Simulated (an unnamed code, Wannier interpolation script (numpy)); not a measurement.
# free-standing square Fe monolayer, spacing 2.394 A: anomalous Hall and Nernst conductivities from Wannier functions, part 2 of 3

Aim: the intrinsic anomalous Hall and Nernst conductivities of free-standing square Fe monolayer, spacing 2.394 A, and how far they are converged.

unnamed code; PBE, plane waves, spinors with spin–orbit coupling; Wannier interpolation.

So far. Step 2 (SCF on spinors): The run ends antiferromagnetic, in the typed pattern.

### 4. Interpolation on dense meshes

Level of this step: Wannier interpolation of PBE plane-wave DFT on spinors with spin-orbit coupling, norm-conserving fully relativistic potentials; rigid bands, intrinsic parts; majority spin along the axis (Wannier interpolation script (numpy)).

The Berry curvature peaks sharply where spin–orbit coupling splits states near the Fermi energy, so the sum is repeated on finer meshes, and a temperature smooths the occupation step.

A script picks the subspace from the projections, lowers the spread by a short descent, and takes spin and orbital operators from the orthonormalised projections. Pairs of states closer than 0.02 eV are damped in the spin and orbital sums (the key broadening serves the optics alone). Meshes are rounded to multiples of the Wannier mesh, and the results are averaged over the point group, which imposes its zeros and equalities. The tops of the windows are set anew from the energies on the Wannier mesh. The key l_leaves_out drops the listed p shells from the orbital operator. The cell holds 14.0 Å along the normal, vacuum included. Logs give S/cm of that cell; tables and results give the sheet's conductance, and components with a current or field along the normal have no meaning. The axis is that of the majority spin, which the programs print as a positive magnetization.

Contents of berry.in:

```
seed = w
model = projections
fermi_energy = -0.85928
temperature = 300
threads = 4
electrons = 16
moments = 0.000 -0.000 2.576  -0.000 0.000 -2.576
meshes = 66 33 1  144 72 1  216 108 1
reduce_mesh = true
outer_window = -6.76 37.03
frozen_window = -6.76 2.14
subspace_iterations = 15
spread_steps = 150
start = atomic
l_leaves_out = 3 4  # p shells of the metals
broadening = 0.2
plane = -0.5 -0.5 -0.0  1 0 0  0 1 0
plane_points = 61
node_window = 0.2
node_mesh = 14
tight_binding_limit = true
bands_file = bands.tsv
path = 0 0 0  0.5 0 0  0.5 0.5 0  0 0.5 0  0 0 0
check_window = 1.5
```

Run with:

```
$ python berry.py berry.in
```

The log of the run:

```text
Wannier interpolation of Berry-phase quantities

 bands 212, functions 36, k-points 18 (6 3 1), neighbours 6
 states in the outer window: 174 to 194; frozen: 22 to 26
 subspace: Omega_I = 27.9815 A^2 after 15 iterations; least singular value of the projections 7.36e-02; spread descent 43 steps; share on the trial orbitals 0.9593
 total spread 43.7097 A^2
   n      centre (A)                     spread (A^2)
   1    0.0000    0.0000    7.0007     1.6439
   2    0.0000    0.0000    6.9985     1.6895
   3    0.0000    2.3940    6.9997     1.6895
   4    0.0000    2.3940    6.9996     1.6439
   5    0.0000    0.0000    6.9992     2.6239
   6    0.0000    0.0000    7.0017     2.4774
[...]
sums are averaged over 16 operations of the point group (8 with time reversal)
 Fermi level of the model for 16 electrons at 300 K: -0.8759 eV (-17 meV from the typed one)

 bands on the path within 1.5 eV of the Fermi level: miss against the run's own, r.m.s. 27.1 meV, largest 161 meV (1294 levels)
 model ready after 6 s

 anomalous Hall conductivity at the Fermi level (S/cm)
   mesh            T = 0: yz          zx          xy    |  T: yz          zx          xy       seconds   points summed
   66   33    1          0.0         0.0         0.0  |         0.0         0.0         0.0       1.3      2178
  144   72    1          0.0         0.0         0.0  |         0.0         0.0         0.0       1.9      3042
  216  108    1          0.0         0.0         0.0  |         0.0         0.0         0.0       3.8      6498
 mesh 66 33 1: spin Hall z:xy x:yz y:zx     240.2       0.1       5.2; orbital     816.3    -164.4     -33.6; Nernst   0.000   0.000   0.000
 mesh 144 72 1: spin Hall z:xy x:yz y:zx      92.3       0.1      -3.7; orbital    1023.5    -164.2     -28.8; Nernst   0.000   0.000   0.000
 mesh 216 108 1: spin Hall z:xy x:yz y:zx      77.6       0.1      -7.5; orbital    1049.9    -164.2     -27.4; Nernst   0.000   0.000   0.000
 without the off-diagonal position elements, mesh 144 72 1, at T:         0.0         0.0         0.0
 largest part removed by the averaging on the shifted mesh 66 33 1 (noise of model and mesh): ahc 0, shc 0, ohc 11

 at the Fermi level, T = 300 K: states below 16.000, density of states 3.358 /eV a cell
[...]
plasma energies xx yy zz (eV):    3.309    3.900    0.000
[...]
spin Hall conductivity ((hbar/e) S/cm); rows current, columns field
   x         0.0        0.0        0.0
             0.0        0.0        0.1
             0.0        0.8        0.0
   y         0.0        0.0       -0.9
             0.0        0.0        0.0
            -7.5        0.0        0.0
   z         0.0       77.6        0.0
           -68.7        0.0        0.0
             0.0        0.0        0.0
 orbital (atom-centred) Hall conductivity ((hbar/e) S/cm); rows current, columns field
   x         0.0        0.0        0.0
             0.0        0.0     -164.2
             0.0      226.9        0.0
   y         0.0        0.0      203.4
             0.0        0.0        0.0
           -27.4        0.0        0.0
   z         0.0     1049.9        0.0
          -359.1        0.0        0.0
             0.0        0.0        0.0
[...]
curvature map on 61 x 61 points: largest |Omega| x y z (A^2)        0.0        0.0        0.0

 touching points of neighbouring bands within 0.2 eV: 0 found (0 s; the search isn't exhaustive)
    k (fractional)              lower band  E-EF (eV)  Chern number

 done after 17 s
```

Elapsed: 17 s, on 4 threads of Intel Xeon Platinum 8559C (Emerald Rapids), shared host; peak memory 0.4 GiB; 43 s of CPU time.

The model follows the run's bands within 1.5 eV of the Fermi energy to 27 meV r.m.s. and 161 meV at worst, inside the 50 and 400 meV that were set as limits.

Wannier model against the run's bands. The electronic bands at the labelled points (eV, zero at the Fermi level of the self-consistent run; # counts the bands kept):

```
          point    #13    #14    #15    #16    #17    #18    #19    #20
              Γ  -1.37  -1.37  -0.01  -0.01   0.24   0.24   0.26   0.26
0.47 of the way  -0.65  -0.65  -0.21  -0.21   0.40   0.40   0.48   0.48
              X  -0.15  -0.15   0.62   0.62   0.87   0.87   1.10   1.10
0.47 of the way  -0.93  -0.93   0.44   0.44   0.74   0.74   1.35   1.35
              S  -1.12  -1.12  -0.27  -0.27   0.21   0.21   1.28   1.28
0.53 of the way  -0.97  -0.97  -0.73  -0.73  -0.27  -0.27  -0.10  -0.10
              Y  -1.49  -1.49  -1.36  -1.36  -0.94  -0.94   0.15   0.15
0.47 of the way  -1.37  -1.37  -0.65  -0.65  -0.63  -0.63   0.20   0.20
              Γ  -1.37  -1.37  -0.01  -0.01   0.24   0.24   0.26   0.26
```

The same for DFT:

```
point    #13    #14    #15    #16    #17    #18   #19   #20
    Γ  -1.37  -1.37  -0.01  -0.01   0.24   0.24  0.26  0.26
    X  -0.15  -0.15   0.62   0.62   0.87   0.87  1.10  1.10
    S  -1.12  -1.12  -0.21  -0.21   0.21   0.21  1.29  1.29
    Y  -1.46  -1.46  -1.36  -1.36  -0.92  -0.92  0.15  0.15
    Γ  -1.37  -1.37  -0.01  -0.01   0.24   0.24  0.26  0.26
```

On the meshes from coarse to fine the spin Hall component z:xy at 300 K reads 0.868, 0.334 and 0.280 (hbar/e) e²/h. The last step changes it by about 19 %, so the sum is not converged.

T = 300 K, mesh [216, 108, 1]. Table of spin Hall conductivity, z:xy by shift of the Fermi energy, zero at the neutral filling:

```
shift of the Fermi energy (eV)  spin Hall conductivity, z:xy ((hbar/e) e²/h)
                         -1.50                                          0.02
                         -1.35                                         0.026
                         -1.20                                         0.031
                         -1.05                                          0.06
                         -0.95                                         0.055
                         -0.80                                         0.046
                         -0.65                                        -0.016
                         -0.50                                         -0.08
                         -0.35                                        -0.001
                         -0.20                                        -0.421
                         -0.05                                         0.315
                          0.00                                          0.28
                          0.05                                         0.199
                          0.20                                         0.537
                          0.35                                         0.261
                          0.50                                          0.19
                          0.65                                         0.035
                          0.80                                         0.075
                          0.95                                         0.049
                          1.05                                         0.037
                          1.20                                         0.344
                          1.35                                         0.129
                          1.50                                        -0.005
```

The orbital current is built from atom-centred L of d and f shells and p of p-block atoms; its size, and at times its sign, hang on that choice and on the model.

T = 300 K, mesh [216, 108, 1]. The orbital Hall conductivity, z:xy by shift of the Fermi energy, zero at the neutral filling:

```
shift of the Fermi energy (eV)  orbital Hall conductivity, z:xy ((hbar/e) e²/h)
                         -1.50                                             1.92
                         -1.40                                             2.06
                         -1.30                                             2.15
                         -1.20                                             2.19
                         -1.10                                             2.23
                         -1.00                                             2.26
                         -0.90                                             2.28
                         -0.80                                             2.29
                         -0.65                                             2.29
                         -0.55                                             2.25
                         -0.45                                             2.26
                         -0.35                                             2.38
                         -0.25                                             3.00
                         -0.15                                             3.83
                         -0.05                                             3.71
                          0.00                                             3.79
                          0.05                                             4.30
                          0.15                                             5.77
                          0.25                                             7.25
                          0.35                                             3.73
                          0.45                                            0.867
                          0.55                                            0.833
                          0.65                                            0.933
                          0.80                                            0.824
                          0.90                                            0.771
                          1.00                                            0.734
                          1.10                                            0.861
                          1.20                                             1.03
                          1.30                                             1.03
                          1.40                                            0.976
                          1.50                                             1.07
```

The magnetic point group allows no Hall current in the plane, so the Hall and Nernst sums vanish at every filling.

### 5. The same on the program's own minimised functions

The Hall conductivity doesn't hang on the choice of functions if both span the same states, so a second set is a check.

Contents of berry.in:

```
seed = w
model = tb_file
fermi_energy = -0.85928
temperature = 300
threads = 4
electrons = 16
moments = 0.000 -0.000 2.576  -0.000 0.000 -2.576
meshes = 66 33 1  144 72 1
all_quantities = false
reduce_mesh = true
bands_file = bands.tsv
path = 0 0 0  0.5 0 0  0.5 0.5 0  0 0.5 0  0 0 0
check_window = 1.5
```

Run with:

```
$ python berry.py berry.in
```

The log of the run:

```text
Wannier interpolation of Berry-phase quantities

 model read from w_tb: 36 functions, 35 lattice vectors, mesh 6 3 1
 total spread 35.1265 A^2
   n      centre (A)                     spread (A^2)
   1    0.0000    0.0000    6.9999     0.5117
   2    0.0000    0.0000    7.0000     0.4529
   3   -0.3690    2.7699    7.0046     1.1484
   4   -0.0031    2.4007    7.9330     1.3614
   5    0.3307   -0.3255    6.9865     1.1223
   6   -0.3690   -0.3760    7.0073     1.1486
[...]
sums are averaged over 16 operations of the point group (8 with time reversal)
 Fermi level of the model for 16 electrons at 300 K: -0.8686 eV (-9 meV from the typed one)

 bands on the path within 1.5 eV of the Fermi level: miss against the run's own, r.m.s. 20.2 meV, largest 72 meV (1290 levels)
 model ready after 0 s

 anomalous Hall conductivity at the Fermi level (S/cm)
   mesh            T = 0: yz          zx          xy    |  T: yz          zx          xy       seconds   points summed
   66   33    1          0.0         0.0         0.0  |         0.0         0.0         0.0       0.6      2178
  144   72    1          0.0         0.0         0.0  |         0.0         0.0         0.0       0.7      3042
 largest part removed by the averaging on the shifted mesh 66 33 1 (noise of model and mesh): ahc 0

 at the Fermi level, T = 300 K: states below 16.001, density of states 3.458 /eV a cell
[...]
done after 2 s
```

Elapsed: 2.2 s, on 4 threads; peak memory 0.1 GiB; 6.2 s of CPU time.

This step gave:

| Quantity | Value |
| --- | --- |
| miss along the path near the Fermi energy, r.m.s. | 0.02018 eV |
| total spread | 35.13 Å² |

[end of part 2 of 3]

[Logs and program files are shortened in this print: banners, set-up blocks, solver, clock and traceback lines can be left out without a mark of their own.]

[Logs are printed without paths, hosts, clocks, repeated set-up lines and the standing remarks that a program may print on its own settings, such as how far it seeks lower states.]

[Hosts, paths, dates, database ids (printed as entryN), source tags and the programs' standing remarks are cut or masked in the printed files.]

[Where a cell is said to come from a database of computed structures, the database is the Materials Project.]

[Lattice constants of own cells that a recipe calls measured were typed without a cited source.]
